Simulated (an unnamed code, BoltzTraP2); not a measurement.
## Cs3SCl (invented, antiperovskite type): deformation potentials from strained cells

Wanted: volume and shear deformation potentials of Cs3SCl (invented, antiperovskite type), with elastic constants from the same runs. The cell was relaxed beforehand at this level; its volume lies 24.4 % under that of the starting entry.

Calculated with the unnamed code; DFT LDA, scalar-relativistic, plane waves, PAW.

## (1) Set-up

The structure is cubic, space group Pm-3m (No. 221). Conventional cell: a = 6.394 Å, b = 6.394 Å, c = 6.394 Å, α = 90.00°, β = 90.00°, γ = 90.00°. Cl has 12 Cs at 4.52 Å nearest. Nearest to S lie 6 Cs at 3.20 Å. Nearest to Cs lie 2 S at 3.20 Å and 8 Cs at 4.52 Å and 4 Cl at 4.52 Å. Farther neighbours and most contacts between anions are not listed.

## (2) Tighter thresholds

The runs that follow take small differences, which need a base closer to rest than an ordinary relaxation gives.

input.yaml reads:

```yaml
crystal:
  lattice:
    - [6.3941028051, 0.0, 0.0]
    - [0.0, 6.3941028051, 0.0]
    - [0.0, 0.0, 6.3941028051]
  atoms:
    - { symbol: Cl, position: [0.0, 0.0, 0.0] }
    - { symbol: S, position: [0.5, 0.5, 0.5] }
    - { symbol: Cs, position: [0.5, 0.5, 0.0] }
    - { symbol: Cs, position: [0.5, 0.0, 0.5] }
    - { symbol: Cs, position: [0.0, 0.5, 0.5] }
kpoints:
  mp_grid: { grid: [4, 4, 4] }
hamiltonian:
  xc: lda
scf:
  occupations: { method: fixed }
output:
  forces: true
  stress: true
  eigenvalues: true
relax:
  adjacent_minimum: "off"
  f_tol: 0.001
  max_steps: 60
  cell: { stress_tol: 0.01 }
```

The run is started by

```console
> dft run input.yaml --threads 4 --pin off --max-ram 9216MiB --backend cpu --events-out ev --progress --plain --runs-dir out
```

Numbers of over 12 decimals in the logs are rounded to 6 here.

The log of the run:

```text
Engine: dft, aarch64-unknown-linux-gnu
Pseudopotentials: kind: paw
Pseudopotential: Cl, paw, valence charge 7, recommended cutoff 420 eV (normal), Cl.paw
Pseudopotential: S, paw, valence charge 6, recommended cutoff 420 eV (normal), S.paw
Pseudopotential: Cs, paw, valence charge 9, recommended cutoff 420 eV (normal), Cs.paw
Functional definition: SPW92
  exchange = slater_x
  correlation = pw_c
[...]
cell:  # Å, volume = 261.4200 Å³
    - [6.3941028051, 0.0, 0.0]
    - [0.0, 6.3941028051, 0.0]
    - [0.0, 0.0, 6.3941028051]
  atoms:
    - { symbol: Cl, position: [0.0, 0.0, 0.0] }
    - { symbol: S, position: [0.5, 0.5, 0.5] }
    - { symbol: Cs, position: [0.5, 0.5, 0.0] }
    - { symbol: Cs, position: [0.5, 0.0, 0.5] }
    - { symbol: Cs, position: [0.0, 0.5, 0.5] }
[key lines of the parts left out:]
SCF converged after 8 iterations
Free energy (F): -18434.046324 eV
Fermi energy:    3.005155 eV
P = ⅓ Tr σ = -0.0026 GPa (-0.026 kbar)
```

It took 2.6 s on 4 threads of Arm Neoverse V2, shared host; peak memory 0.54 GiB.

Little changed from the start: no atom moved by 0.005 Å and no cell edge by 0.1 %.

This step gave:

```
free energy                         : -18434.0463 eV
pressure                            : -0.002572 GPa
energy per atom                     : -3686.8093 eV
volume per atom                     : 52.28 Å³
VBM k                               : 0, 0, 0
CBM k                               : 0, 0, 0
gap on the ground-state mesh        : 0.8001 eV
direct gap on the ground-state mesh : 0.8001 eV
```

## (3) Effective masses

The curvature is taken from levels at small steps around each extremum, in 13 directions and at two step lengths.

input.yaml, the sections that differ from step 2:

```yaml
scf:
  occupations: { method: gaussian, width: 0.01 }
  n_extra_bands: 11
output:
  eigenvalues: true
  eigenstates:
    kpoints:
      - [0.0, 0.0, 0.0]
      - [0.008141225, 0.0, 0.0]
      - [0.0, 0.008141225, 0.0]
      - [0.0, 0.0, 0.008141225]
      - [0.005756715, 0.005756715, 0.0]
      - [0.005756715, -0.005756715, 0.0]
      - [0.005756715, 0.0, 0.005756715]
      - [0.005756715, 0.0, -0.005756715]
      [... 98 more points cut here ...]
checkpoint:
  read: start.run
  write: ck
  compress: false
  write_wavefunctions: false
  write_every: 100000
# crystal, kpoints, hamiltonian: as in step 2
# relax: removed
```

The log of the run:

```text
[...]
Crystal: 5 atoms, lattice volume = 261.420 Å³
Basis set: ecut = 420 eV, 5137 PW (Γ)
Bands: 31, of which v1, the nominal top of the filled ones, is band 20 counted from 1 (19 counted from 0)
Symmetry: 48 space group operations
[...]
k-points: 10 of 64
[...]
--- Band table (eV; the first three rows and the last of 10) ---
  k-point 0: bands = [... 16 lower, 0.5388, 3.0052, 3.0052, 3.0052, 3.8053, 5.3092, 5.3092, 5.6777, ... 7 higher]
  k-point 1: bands = [... 16 lower, 0.5238, 2.3497, 2.9425, 2.9425, 4.2571, 5.4395, 5.6777, 5.8017, ... 7 higher]
  k-point 2: bands = [... 16 lower, 0.5090, 1.7989, 2.8873, 2.8873, 5.1178, 5.1681, 5.9696, 6.2907, ... 7 higher]
  k-point 9: bands = [... 16 lower, 0.5135, 1.5337, 1.5337, 1.5337, 5.4336, 6.1783, 6.1783, 6.1783, ... 7 higher]
[key lines of the parts left out:]
SCF converged after 3 iterations
Free energy (F): -18434.046324 eV
Fermi energy:    3.405287 eV
```

It took 9.2 s on 4 threads; peak memory 0.73 GiB.

Numbers from this step:

| Item | Value |
| --- | --- |
| gap | 0.8001 eV |
| least direct gap at the extrema | 0.8001 eV |

Principal masses from central differences at 0.008 and 0.03 1/Å; none where several bands meet, where no mass tensor could be fitted or where the gap at the point is too small for a parabola. Band extrema:

```
      band  point  k1  k2  k3  valleys in the zone  degeneracy  E - E_VBM (eV)  direct gap there (eV)  m1 (m_e)  m2 (m_e)  m3 (m_e)  DOS mass of one valley (m_e)  conductivity mass (m_e)  non-parabolicity (1/eV)
conduction      Γ   0   0   0                    1           1          0.8001                 0.8001     0.403     0.403     0.403                         0.403                    0.403                        -
   valence      Γ   0   0   0                    1           3               0                 0.8001         -         -         -                             -                        -                        -
```

The refined gap is 0.800 eV, within a few meV of the value on the ground-state mesh. The valence top is threefold here, which spin–orbit coupling would split.

## (4) Strained cell: uniform, +0.5 %

Uniform scaling of the cell gives the volume potentials and the stiffness against it.

The cell differs from the one that the last finished run ended in (a 6.394 → 6.426 Å, b 6.394 → 6.426 Å, c 6.394 → 6.426 Å).

input.yaml reads:

```yaml
crystal:
  lattice:
    - [6.4260733191, 0.0, 0.0]
    - [0.0, 6.4260733191, 0.0]
    - [0.0, 0.0, 6.4260733191]
  atoms:
    - { symbol: Cl, position: [0.0, 0.0, 0.0] }
    - { symbol: S, position: [0.5, 0.5, 0.5] }
    - { symbol: Cs, position: [0.5, 0.5, 0.0] }
    - { symbol: Cs, position: [0.5, 0.0, 0.5] }
    - { symbol: Cs, position: [0.0, 0.5, 0.5] }
kpoints:
  mp_grid: { grid: [4, 4, 4] }
hamiltonian:
  xc: lda
scf:
  occupations: { method: gaussian, width: 0.01 }
  n_extra_bands: 9
output:
  forces: true
  stress: true
  eigenvalues: true
  eigenstates: { kpoints: [[0.0, 0.0, 0.0], [0.0, 0.0, 0.0]] }
  write_potential: true
  volumetric_format: npy
```

The log of the run:

```text
[...]
Crystal: 5 atoms, lattice volume = 265.361 Å³
Basis set: ecut = 420 eV, 5185 PW (Γ)
Bands: 29, of which v1, the nominal top of the filled ones, is band 20 counted from 1 (19 counted from 0)
Symmetry: 48 space group operations
[...]
k-points: 10 of 64
[...]
k-point 0: bands = [... 16 lower, 0.4725, 2.8864, 2.8864, 2.8864, 3.7072, 5.2218, 5.2218, 5.5950, ... 5 higher]
  k-point 1: bands = [... 16 lower, 0.4584, 2.2505, 2.8256, 2.8256, 4.1531, 5.3442, 5.5848, 5.7175, ... 5 higher]
  k-point 2: bands = [... 16 lower, 0.4444, 1.7171, 2.7718, 2.7718, 5.0083, 5.0553, 5.8833, 6.1900, ... 5 higher]
  k-point 9: bands = [... 16 lower, 0.4473, 1.4610, 1.4610, 1.4610, 5.3437, 6.0689, 6.0689, 6.0689, ... 5 higher]
[key lines of the parts left out:]
SCF converged after 7 iterations
Free energy (F): -18434.044171 eV
Fermi energy:    3.296878 eV
P = ⅓ Tr σ = -0.1699 GPa (-1.699 kbar)
```

It took 1.7 s on 4 threads; peak memory 0.55 GiB; 5.9 s of CPU time.

From the run's Fermi level; bands 1 to 20 are filled. Levels at the listed points:

```
k1  k2  k3  band 18 (eV)  band 19 (eV)  band 20 (eV)  band 21 (eV)  band 22 (eV)  band 23 (eV)
 0   0   0       -0.4105       -0.4105       -0.4105        0.4103         1.925         1.925
 0   0   0       -0.4105       -0.4105       -0.4105        0.4103         1.925         1.925
```

The pressure is -0.17 GPa.

The run ends at a pressure of -0.17 GPa.

## (5) Strained cell: uniform, -0.5 %

The opposite sign, so that central differences cancel the even orders.

The cell differs from the one that the last finished run ended in (a 6.426 → 6.362 Å, b 6.426 → 6.362 Å, c 6.426 → 6.362 Å).

Edit input.yaml of step 4 so:

```diff
@@ -2,5 +2,5 @@
   lattice:
-    - [6.4260733191, 0.0, 0.0]
-    - [0.0, 6.4260733191, 0.0]
-    - [0.0, 0.0, 6.4260733191]
+    - [6.3621322911, 0.0, 0.0]
+    - [0.0, 6.3621322911, 0.0]
+    - [0.0, 0.0, 6.3621322911]
   atoms:
```

The log of the run:

```text
[...]
Crystal: 5 atoms, lattice volume = 257.518 Å³
Basis set: ecut = 420 eV, 5041 PW (Γ)
Bands: 29, of which v1, the nominal top of the filled ones, is band 20 counted from 1 (19 counted from 0)
Symmetry: 48 space group operations
[...]
k-points: 10 of 64
[...]
k-point 0: bands = [... 16 lower, 0.6065, 3.1271, 3.1271, 3.1271, 3.9055, 5.3981, 5.3981, 5.7618, ... 5 higher]
  k-point 1: bands = [... 16 lower, 0.5907, 2.4515, 3.0625, 3.0625, 4.3634, 5.5364, 5.7723, 5.8873, ... 5 higher]
  k-point 2: bands = [... 16 lower, 0.5752, 1.8827, 3.0059, 3.0059, 5.2299, 5.2830, 6.0574, 6.3934, ... 5 higher]
  k-point 9: bands = [... 16 lower, 0.5814, 1.6080, 1.6080, 1.6080, 5.5253, 6.2897, 6.2897, 6.2897, ... 5 higher]
[key lines of the parts left out:]
SCF converged after 7 iterations
Free energy (F): -18434.044225 eV
Fermi energy:    3.516410 eV
P = ⅓ Tr σ = 0.1774 GPa (1.774 kbar)
```

Elapsed: 1.7 s, on 4 threads; peak memory 0.55 GiB; 5.9 s of CPU time.

From the run's Fermi level; bands 1 to 20 are filled. Levels at the listed points:

```
k1  k2  k3  band 18 (eV)  band 19 (eV)  band 20 (eV)  band 21 (eV)  band 22 (eV)  band 23 (eV)
 0   0   0       -0.3893       -0.3893       -0.3893        0.3891         1.882         1.882
 0   0   0       -0.3893       -0.3893       -0.3893        0.3891         1.882         1.882
```

The pressure is 0.18 GPa.

The run ends at a pressure of 0.18 GPa.

## (6) Strained cell: along z, +0.5 %

A stretch along z lowers the symmetry: it can split degenerate edges and shift valleys on the z axis against those on x and y.

The cell differs from the one that the last finished run ended in (a 6.362 → 6.394 Å, b 6.362 → 6.394 Å, c 6.362 → 6.426 Å).

Edit input.yaml of step 5 so:

```diff
@@ -2,5 +2,5 @@
   lattice:
-    - [6.3621322911, 0.0, 0.0]
-    - [0.0, 6.3621322911, 0.0]
-    - [0.0, 0.0, 6.3621322911]
+    - [6.3941028051, 0.0, 0.0]
+    - [0.0, 6.3941028051, 0.0]
+    - [0.0, 0.0, 6.4260733191]
   atoms:
```

The log of the run:

```text
[...]
Crystal: 5 atoms, lattice volume = 262.727 Å³
Basis set: ecut = 420 eV, 5137 PW (Γ)
Bands: 29, of which v1, the nominal top of the filled ones, is band 20 counted from 1 (19 counted from 0)
Symmetry: 16 space group operations
[...]
k-points: 18 of 64
[...]
k-point 0: bands = [... 16 lower, 0.5167, 2.9428, 2.9768, 2.9768, 3.7723, 5.2736, 5.2862, 5.6477, ... 5 higher]
  k-point 1: bands = [... 16 lower, 0.5023, 2.3075, 2.9166, 2.9166, 4.2201, 5.3987, 5.6490, 5.7761, ... 5 higher]
  k-point 2: bands = [... 16 lower, 0.4880, 1.7746, 2.8635, 2.8635, 5.0781, 5.1174, 5.9395, 6.2517, ... 5 higher]
  k-point 17: bands = [... 16 lower, 0.4915, 1.5080, 1.5100, 1.5100, 5.4035, 6.1325, 6.1325, 6.1600, ... 5 higher]
[key lines of the parts left out:]
SCF converged after 7 iterations
Free energy (F): -18434.045637 eV
Fermi energy:    3.374623 eV
P = ⅓ Tr σ = -0.0588 GPa (-0.588 kbar)
```

Run time: 2.6 s. Hardware: 4 threads; peak memory 0.59 GiB; 9.5 s of CPU time.

From the run's Fermi level; bands 1 to 20 are filled. Levels at the listed points:

```
k1  k2  k3  band 18 (eV)  band 19 (eV)  band 20 (eV)  band 21 (eV)  band 22 (eV)  band 23 (eV)
 0   0   0       -0.4318       -0.3978       -0.3978        0.3977         1.899         1.912
 0   0   0       -0.4318       -0.3978       -0.3978        0.3977         1.899         1.912
```

At this level the gap is 0.80 eV on the k-mesh of the self-consistent run, which can miss the band edges.

## (7) Strained cell: along z, -0.5 %

The opposite sign, so that central differences cancel the even orders.

The cell differs from the one that the last finished run ended in (c 6.426 → 6.362 Å).

Edit input.yaml of step 6 so:

```diff
@@ -4,3 +4,3 @@
     - [0.0, 6.3941028051, 0.0]
-    - [0.0, 0.0, 6.4260733191]
+    - [0.0, 0.0, 6.3621322911]
   atoms:
```

The log of the run:

```text
[...]
Crystal: 5 atoms, lattice volume = 260.113 Å³
Basis set: ecut = 420 eV, 5065 PW (Γ)
Bands: 29, of which v1, the nominal top of the filled ones, is band 20 counted from 1 (19 counted from 0)
Symmetry: 16 space group operations
[...]
k-points: 18 of 64
[...]
k-point 0: bands = [... 16 lower, 0.5619, 3.0338, 3.0338, 3.0693, 3.8384, 5.3323, 5.3450, 5.7007, ... 5 higher]
  k-point 1: bands = [... 16 lower, 0.5453, 2.3930, 2.9685, 2.9685, 4.2943, 5.4806, 5.7067, 5.8275, ... 5 higher]
  k-point 2: bands = [... 16 lower, 0.5300, 1.8237, 2.9112, 2.9112, 5.1580, 5.2193, 6.0000, 6.3301, ... 5 higher]
  k-point 17: bands = [... 16 lower, 0.5361, 1.5574, 1.5574, 1.5598, 5.4640, 6.1966, 6.2245, 6.2245, ... 5 higher]
[key lines of the parts left out:]
SCF converged after 7 iterations
Free energy (F): -18434.045653 eV
Fermi energy:    3.453836 eV
P = ⅓ Tr σ = 0.0569 GPa (0.569 kbar)
```

Run time: 2.6 s. Hardware: 4 threads; peak memory 0.58 GiB.

From the run's Fermi level; bands 1 to 20 are filled. Levels at the listed points:

```
k1  k2  k3  band 18 (eV)  band 19 (eV)  band 20 (eV)  band 21 (eV)  band 22 (eV)  band 23 (eV)
 0   0   0       -0.4201       -0.4201       -0.3846        0.3846         1.879         1.891
 0   0   0       -0.4201       -0.4201       -0.3846        0.3846         1.879         1.891
```

The run ends at a pressure of 0.06 GPa.

## (8) Strained cell: shear along [111], +0.5 %

A shear along [111] gives the trigonal potential and C44.

The cell differs from the one that the last finished run ended in (c 6.362 → 6.394 Å, α 90.0 → 89.4°, β 90.0 → 89.4°, γ 90.0 → 89.4°).

Edit input.yaml of step 7 so:

```diff
@@ -2,5 +2,5 @@
   lattice:
-    - [6.3941028051, 0.0, 0.0]
-    - [0.0, 6.3941028051, 0.0]
-    - [0.0, 0.0, 6.3621322911]
+    - [6.3941028051, 0.031970514, 0.031970514]
+    - [0.031970514, 6.3941028051, 0.031970514]
+    - [0.031970514, 0.031970514, 6.3941028051]
   atoms:
```

The log of the run:

```text
[...]
Crystal: 5 atoms, lattice volume = 261.400 Å³
Basis set: ecut = 420 eV, 5107 PW (Γ)
Bands: 29, of which v1, the nominal top of the filled ones, is band 20 counted from 1 (19 counted from 0)
Symmetry: 12 space group operations
[...]
k-points: 13 of 64
[...]
k-point 0: bands = [... 16 lower, 0.5396, 3.0022, 3.0022, 3.0125, 3.8055, 5.3094, 5.3094, 5.6524, ... 5 higher]
  k-point 1: bands = [... 16 lower, 0.5248, 2.3503, 2.9393, 2.9465, 4.2574, 5.4397, 5.6779, 5.8010, ... 5 higher]
  k-point 2: bands = [... 16 lower, 0.5103, 1.7997, 2.8840, 2.8915, 5.1184, 5.1681, 5.9697, 6.2912, ... 5 higher]
  k-point 12: bands = [... 16 lower, 0.5148, 1.5213, 1.5409, 1.5409, 5.4334, 6.1238, 6.2067, 6.2067, ... 5 higher]
[key lines of the parts left out:]
SCF converged after 7 iterations
Free energy (F): -18434.046106 eV
Fermi energy:    3.409019 eV
P = ⅓ Tr σ = -0.0034 GPa (-0.034 kbar)
```

Elapsed: 2 s, on 4 threads; peak memory 0.56 GiB; 7.2 s of CPU time.

From the run's Fermi level; bands 1 to 20 are filled. Levels at the listed points:

```
k1  k2  k3  band 18 (eV)  band 19 (eV)  band 20 (eV)  band 21 (eV)  band 22 (eV)  band 23 (eV)
 0   0   0       -0.4068       -0.4068       -0.3965        0.3965           1.9           1.9
 0   0   0       -0.4068       -0.4068       -0.3965        0.3965           1.9           1.9
```

The run ends at a pressure of 0.00 GPa.

[end of part 1 of 2]

[Launcher and loader lines and one remark on files are left out of these logs.]

[Logs are printed without paths, hosts, clocks, repeated set-up lines and the standing remarks that a program may print on its own settings, such as how far it seeks lower states.]

[Hosts, paths, dates, database ids (printed as entryN), source tags and the programs' standing remarks are cut or masked in the printed files.]
